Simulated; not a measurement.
# Σ3 (111) boundary in bcc W with S (substitutional): structure and resistance, part 2 of 2

Aim: the relaxed structure and the specific resistance of the Σ3 (111) boundary in bcc W with S (substitutional).

unnamed code; plane-wave DFT, PBE, PAW files; relaxation of a bicrystal slab with its lowest layers held; PAW set soft_1 (the session's first sound run).

So far. Step 2 (Relaxing the bicrystal): The largest force component on a free atom ends at 0.027 eV/Å, under the tolerance of 0.03, after 12 steps.

**3. Transmission across the boundary**

Bulk layers of each grain are laid under and over the relaxed boundary, and a lead is named in the middle of each, away from the free faces. The mesh across the current, 16×16, is finer than the density's, because channels open and close sharply across the zone. Energies from -0.1 to 0.1 eV in steps of 0.05 eV are too few for the program's thermal sum, so it prints no conductance; for a metal the transmission near the Fermi level serves, at a fraction of the cost.

This step: plane-wave DFT, PBE, PAW files; ballistic transport by layer matching (Landauer), zero bias; boundary relaxed in a short slab, bulk layers laid on; PAW set soft_1.

System of this step: Σ3 (111) boundary in bcc W with S (substitutional). The cell holds 47 atoms: 46 W and 1 S. Its edges and angles: a = 4.476 Å, b = 4.476 Å, c = 50.006 Å, α = 90.0°, β = 90.0°, γ = 120.0°. It derives from W. Regions: lower grain, 19 atoms (19 W); boundary, 13 atoms (12 W and 1 S); upper grain, 15 atoms (15 W). Vacuum lies along c.

File input.yaml:

```yaml
crystal:
  lattice:
    - [4.4757030822, 0.0, 0.0]
    - [-2.2378515411, 3.876072569, 0.0]
    - [0.0, 0.0, 50.0057619121]
  atoms:
    - { symbol: W, position: [-8.3333333333, -16.6666666665, 0.079990782] }
    - { symbol: W, position: [-7.9999999999, -15.9999999998, 0.0982606579] }
    - { symbol: W, position: [-7.6666666666, -15.3333333332, 0.1165305339] }
    - { symbol: W, position: [-7.3333333333, -14.6666666665, 0.1348004098] }
    - { symbol: W, position: [-6.9999999999, -13.9999999999, 0.1530702857] }
    - { symbol: W, position: [-6.6666666666, -13.3333333332, 0.1713401617] }
    - { symbol: W, position: [-6.3333333333, -12.6666666666, 0.1896100376] }
    - { symbol: W, position: [-5.9999999999, -11.9999999999, 0.2078799135] }
    - { symbol: W, position: [-5.6666666666, -11.3333333332, 0.2261497895] }
    - { symbol: W, position: [-5.3333333333, -10.6666666666, 0.2444196654] }
    - { symbol: W, position: [-5.0, -9.9999999999, 0.2626895413] }
    - { symbol: W, position: [-4.6666666666, -9.3333333333, 0.2809594173] }
    - { symbol: W, position: [-4.3333333333, -8.6666666666, 0.2992292932] }
    - { symbol: W, position: [-4.0, -7.9999999999, 0.3174991691] }
    - { symbol: W, position: [-3.6666666666, -7.3333333333, 0.335769045] }
    - { symbol: W, position: [-3.3333333333, -6.6666666666, 0.354038921] }
    - { symbol: W, position: [-3.0, -6.0, 0.3723087969] }
    - { symbol: W, position: [-2.6666666667, -5.3333333333, 0.3905786728] }
    - { symbol: W, position: [-2.3333333333, -4.6666666667, 0.4088485488] }
    - { symbol: W, position: [0.0, 0.0, 0.4271184247] }
    - { symbol: W, position: [0.3333333333, 0.6666666667, 0.4452018325] }
    - { symbol: W, position: [0.6666666667, 0.3333333333, 0.465166675] }
    - { symbol: W, position: [0.0, 0.0, 0.4818627299] }
    - { symbol: W, position: [0.3333333333, 0.6666666667, 0.5006476006] }
    - { symbol: W, position: [0.6666666667, 0.3333333333, 0.5260869831] }
    - { symbol: S, position: [0.0, 0.0, 0.5274587076] }
    - { symbol: W, position: [0.3333333333, 0.6666666667, 0.5541749755] }
    - { symbol: W, position: [0.0, 0.0, 0.5729964127] }
    - { symbol: W, position: [0.6666666667, 0.3333333333, 0.5896402897] }
    - { symbol: W, position: [0.3333333333, 0.6666666667, 0.6089334041] }
    - { symbol: W, position: [0.0, 0.0, 0.6277992367] }
    - { symbol: W, position: [0.6666666667, 0.3333333333, 0.645961079] }
    - { symbol: W, position: [-2.6666666667, -5.3333333333, 0.664230955] }
    - { symbol: W, position: [-3.0, -6.0, 0.6825008309] }
    - { symbol: W, position: [-3.3333333333, -6.6666666666, 0.7007707068] }
    - { symbol: W, position: [-3.6666666666, -7.3333333333, 0.7190405827] }
    - { symbol: W, position: [-4.0, -8.0, 0.7373104587] }
    - { symbol: W, position: [-4.3333333333, -8.6666666666, 0.7555803346] }
    - { symbol: W, position: [-4.6666666666, -9.3333333333, 0.7738502105] }
    - { symbol: W, position: [-5.0, -9.9999999999, 0.7921200865] }
    - { symbol: W, position: [-5.3333333333, -10.6666666666, 0.8103899624] }
    - { symbol: W, position: [-5.6666666666, -11.3333333332, 0.8286598383] }
    - { symbol: W, position: [-6.0, -11.9999999999, 0.8469297143] }
    - { symbol: W, position: [-6.3333333333, -12.6666666666, 0.8651995902] }
    - { symbol: W, position: [-6.6666666666, -13.3333333332, 0.8834694661] }
    - { symbol: W, position: [-6.9999999999, -13.9999999999, 0.9017393421] }
    - { symbol: W, position: [-7.3333333333, -14.6666666665, 0.920009218] }
kpoints:
  mp_grid: { grid: [7, 7, 1] }
hamiltonian:
  xc: pbe
  pseudopotentials: { kind: paw, paw: { folder: soft_1 } }
scf:
  occupations: { method: fermi_dirac, width: 0.1 }
output:
  transmission:
    leads: [[10, 11], [38, 39]]
    kmesh: [16, 16]
    e_range: [-0.1, 0.1]
    de: 0.05
  write_potential: true
  write_density: true
  volumetric_format: npy
  elf: true
```

Started as:

```
$ dft run input.yaml --threads 4 --pin off --max-ram 15360MiB --backend cpu --events-out ev --progress --plain --runs-dir out
```

Numbers of over 12 decimals in the logs are rounded to 6 here.

Output:

```text
[...]
Crystal: 47 atoms, lattice volume = 867.507 Å³
Basis set: ecut = 420 eV, 17033 PW (Γ)
Bands: 390, of which v1, the nominal top of the filled ones, is band 325 counted from 1 (324 counted from 0)
Symmetry: 6 space group operations
[...]
k-points: 8 of 49 (time reversal used)
[...]
SCF iter   1: F=—  HF=-478657.925710 eV  |F-HF|=—  |Δ(HF+E_count)|=         —  Δρ=6.16e-2  dr2=2.69e2  ethr=3.10e-3  ⟨swp⟩=7.0  Hψ=13204  notcnv=0
[...]
SCF iter  13: F=-478643.387474 eV  HF=-478643.387474 eV  |F-HF|=9.95e-9  |Δ(HF+E_count)|=   2.96e-8  Δρ=8.99e-7  dr2=2.23e-8  ethr=1.54e-11  ⟨swp⟩=14.9  Hψ=9441  notcnv=0
SCF 1 converged in 13 iterations: F = -478643.387474 eV  dr2 = 2.23e-8
[...]
transmission: 138 of 1380 steps passed
transmission: 276 of 1380 steps passed
[...]
transmission: 1380 of 1380 steps passed
WARN: The output density's exchange-correlation potential varies sharply where the density is thin. Do not read a vacuum level from v_tot or v_xc, or from such a field of the output density. On a cell that repeats whose density bears no net charge and no dipole along the vacuum's axis use v_es (v_loc + v_h of the components); under efield.dipole_correction with no amplitude use v_es + v_field, which holds any externa [...]
SCF converged after 13 iterations
Free energy (F): -478643.387474 eV
[...]
Internal energy: -478642.498000 eV  (E = F + TS)
E sigma→0 (E₀):  -478642.942737 eV
Entropy (-TS):   -0.889474 eV (-18.925 meV/atom)
Fermi energy:    18.486789 eV
[...]
--- Band table (eV; the first three rows and the last of 8) ---
  k-point 0: bands = [... 321 lower, 18.1641, 18.4309, 18.5399, 18.8490, 19.0904, 19.2160, 19.2160, 19.2748, ... 61 higher]
  k-point 1: bands = [... 321 lower, 18.2715, 18.4498, 18.6334, 18.8235, 18.8960, 18.8989, 19.1623, 19.1741, ... 61 higher]
  k-point 2: bands = [... 321 lower, 18.2547, 18.2817, 18.3883, 18.4221, 18.5106, 18.5760, 18.5989, 18.7210, ... 61 higher]
  k-point 7: bands = [... 321 lower, 17.6110, 18.0447, 18.0476, 18.2187, 18.5998, 18.6573, 18.7216, 18.7270, ... 61 higher]
--- Transmission ---
  basis      : 151 plane waves across, 46 finite elements along
  points     : 30, standing for a mesh of 16 x 16
  energies   : 5 from -0.100000 to 0.100000 eV about the Fermi level, 0.050000 eV apart; the leads are filled to 0.000000 eV, and channels, transmission and decay are at 0.000000 eV
  crystal 0  : W3, at the sites [10, 11], period 2.7408 Å, over 19.19 Å; its Hamiltonian steps by up to 35.0 meV: too much for a lead, lay more layers or, if its atoms are ordered, name the step of that order
    offset         : up to 0.0000 Å between an atom of the period and one for which it stands
    channels       : 2.117188e0 a spin
    conductance    : none, the energies end too early or step too widely for 300 K: set another output.transmission.e_range or a lower de, or, where they end at an eighth of basis.ecutwfc, a higher one
    slowest decay  : 0.0646 /Å at (0.3125, 0.2500)
[...]
channels       : 2.117188e0 a spin
[...]
slowest decay  : 0.0640 /Å at (0.3125, 0.2500)
  junction   : crystal 0 to crystal 1, 13.35 to 36.66 Å
    transmission   : 9.418575e-1 a spin
[...]
```

Wall time 7.7 min (4 threads of Arm Neoverse V1, shared host); peak memory 6.9 GiB.

In the SCF lines HF is the Harris–Foulkes energy and dr2 the Hartree energy of the density residual, in eV; the loop may stop once dr2 is under the threshold and the program's other checks hold. Hψ counts applications of the Hamiltonian.

This step gave:

```yaml
free_energy: -478643.3875 eV
energy_at_zero_smearing: -478642.9427 eV
fermi_energy: 18.49 eV
cell_area: 17.35 Å²
transmission_per_spin_nearest_the_fermi_level: 0.9419
open_channels_per_spin_nearest_the_fermi_level: 2.117
open_channels_per_spin_upper_lead: 2.117
step_of_the_lead_s_potential: 35 meV
step_of_the_upper_lead_s_potential: 36 meV
```

Per spin. The transmission, zone mean by energy, zero at the Fermi level:

```tsv
energy (eV)	transmission, zone mean
-0.1000	0.820
-0.0500	0.872
0.0000	0.942
0.0500	0.967
0.1000	0.970
```

Per spin. Open channels, zone mean, lead = upper lead against energy, zero at the Fermi level:

```tsv
energy (eV)	open channels, zone mean, lead = upper lead
-0.1000	1.91
-0.0500	2.05
0.0000	2.12
0.0500	2.07
0.1000	2.21
```

Transmission over k1 and k2. At 0.0000 eV from the Fermi level.

Ten even steps from '0' (0.00) to '9' (1.65):
```
9799449979800008
6955616559600000
0958955985900000
0469687869640000
0415866668514000
6965767776756968
9959867777689599
7758667777766857
9995986777768959
6869657677767569
0000415866668514
0000046968786964
0000009589559859
6000006955616559
9800008979944997
7960006979600069
```
Columns: k1 (b1) from -0.5 to 0.438; rows upwards: k2 (b2) from -0.5 to 0.438.

Open channels over k1 and k2. At 0.0000 eV from the Fermi level.

Ten even steps from '_' (0.00) to '@' (5.00):
```
%%@@@@==::::==@@@@%%**::____::**
**@@%%====::====%%@@**::______::
::====****====****====::________
__::==**==========**==::________
::::::================::::::::::
**==========================****
%%@@==**================**==@@%%
%%@@%%**==================**%%@@
%%%%@@==**================**==@@
******==========================
::::::::::::================::::
__________::==**==========**==::
::________::====****====****====
**::______::**@@%%====::====%%@@
%%**::____::**%%@@@@==::::==@@@@
%%%%**::__::**%%%%%%**::__::**%%
```
Columns: k1 (b1) from -0.5 to 0.438; rows upwards: k2 (b2) from -0.5 to 0.438.

ELF in the ca plane at fractional y = 0.000, with atoms of W and S within 0.2 Å of it. It is the smooth field of the valence electrons, not physical close to the nuclei.

Ten even steps from '0' (0.01) to '9' (0.79), each cell a mean:
```
66844368577343765855951695585773437758634585
77534436773353477524898984257743533776344357
33345533333564333333577653333335643333355433
44555555445555555544344433455555555445555554
55544445554444455544444444455544444555444455
44444444443444445434555554345444443444444444
55444444544444445444544544345544444454444445
55555555555555555544444433455555555555555555
33456543334565433443455543444445654334466543
55335424542453355324789874245534542454245335
88734347885343687735985895377863435887434378
33854377258444852856940496582584448527744582
```
Columns run along c (16.0 Å, from fractional 0.37 to 0.69 of the cell), rows up along a (4.5 Å). Atoms in or near the plane, at fractional coordinates: W at (0.37, 0.00), W at (0.43, 0.00), W at (0.48, 0.00), S at (0.53, 0.00), W at (0.57, 0.00), W at (0.63, 0.00), W at (0.68, 0.00).

Valence density in the ca plane at fractional y = 0.000, with atoms of W and S within 0.2 Å of it. It is the smooth field of the valence electrons, not physical close to the nuclei.

Ten even steps from '0' (0.2 e/Å³) to '9' (5.6 e/Å³), each cell a mean:
```
99610027994000499720110110279940004997200169
44200003531000145200011100025410001353000024
00000000000000000000000000000000000000000000
00000000000000000000000000000000000000000000
00000000000000000000000000000000000000000000
00000000000000000000000000000000000000000000
00000000000000000000000000000000000000000000
00000000000000000000000000000000000000000000
00000000000000000000000000000000000000000000
22100001210000012100000000012100000121000012
78410015862000378410111110158730002685100148
99720039995001599821110111289951005999300279
```
Columns run along c (16.0 Å, from fractional 0.37 to 0.69 of the cell), rows up along a (4.5 Å). Atoms in or near the plane, at fractional coordinates: W at (0.37, 0.00), W at (0.43, 0.00), W at (0.48, 0.00), S at (0.53, 0.00), W at (0.57, 0.00), W at (0.63, 0.00), W at (0.68, 0.00).

Electrostatic potential energy in the ca plane at fractional y = 0.000, with atoms of W and S within 0.2 Å of it. With pseudopotentials it is smooth inside the atoms' cores, unlike the true potential.

Ten even steps from '0' (-27 eV) to '9' (19 eV), each cell a mean:
```
00058830002786100047401047400016872000388500
11379962125898411378742478731158985212699731
77899997678999876799988899976789998767999987
99999999999999999999999999999999999999999999
99999999999999999999999999999999999999999999
99999999999999999999999999999999999999999999
99999999999999999999999999999999999999999999
99999999999999999999999999999999999999999999
88999999889999988999999999998899999889999998
44689985347999643589875789853479997435899864
00169840003897200158610168510027973000589610
00048820001785100037302037300016861000388400
```
Columns run along c (16.0 Å, from fractional 0.37 to 0.69 of the cell; values clipped at the 3rd and 97th percentile), rows up along a (4.5 Å). Atoms in or near the plane, at fractional coordinates: W at (0.37, 0.00), W at (0.43, 0.00), W at (0.48, 0.00), S at (0.53, 0.00), W at (0.57, 0.00), W at (0.63, 0.00), W at (0.68, 0.00).

Over the solved energies the transmission per spin lies between 0.820 and 0.970, out of 2.07 channels of the lead on average (up to 2.21). The log calls the step of a lead's potential too much.

**4. Specific resistance**

This step: plane-wave DFT, PBE, PAW files; ballistic transport by layer matching (Landauer), zero bias; specific resistance of the boundary; PAW set soft_1.

Numbers from this step:

* area resistance: 1.367 fΩ m²
* T over the leads' mean channel count: 0.4416

Averaged over the energies near the Fermi level, 44.2 % of the channels pass, which makes 1.37 fΩ m².

By hand, with T and the leads' channels N averaged over the energies near the Fermi level: RA = A (h/2e²)(1/T − ½[1/N₁ + 1/N₂]) = 17.35×10⁻²⁰ m² × 12 906 Ω × (1/0.9143 − ½[1/2.070 + 1/2.070]) = 1.37 fΩ m².

**5. Summary of results**

| Item | Value |
| --- | --- |
| specific resistance of the boundary | 1.37 fΩ m² |
| share of channels that pass | 0.442 |

What this shows: The boundary has a specific resistance of 1.4 fΩ m². The boundary reflects 56 % of the channels; 1.4 fΩ m² is 14×10⁻¹² Ω·cm². That equals the resistance of 25 nm of bulk W at 300 K (measured 5.44 µΩ cm, CRC Handbook of Chemistry and Physics, 84th ed., 2003, Electrical Resistivity of Pure Metals). One S in 17.3 Å² of boundary is a high coverage. Each plane of this narrow cell holds one atom, so the solute fills a whole plane. One starting structure was relaxed; another shift or atom count at the boundary may lie lower. Spin-orbit coupling is left out, which matters for W. A lead's potential steps by up to 36 meV from period to period, which the log calls too much, so longer leads could move the result.

[Logs are printed without paths, hosts, clocks, repeated set-up lines and the standing remarks that a program may print on its own settings, such as how far it seeks lower states.]

[Hosts, paths, dates, database ids (printed as entryN), source tags and the programs' standing remarks are cut or masked in the printed files.]
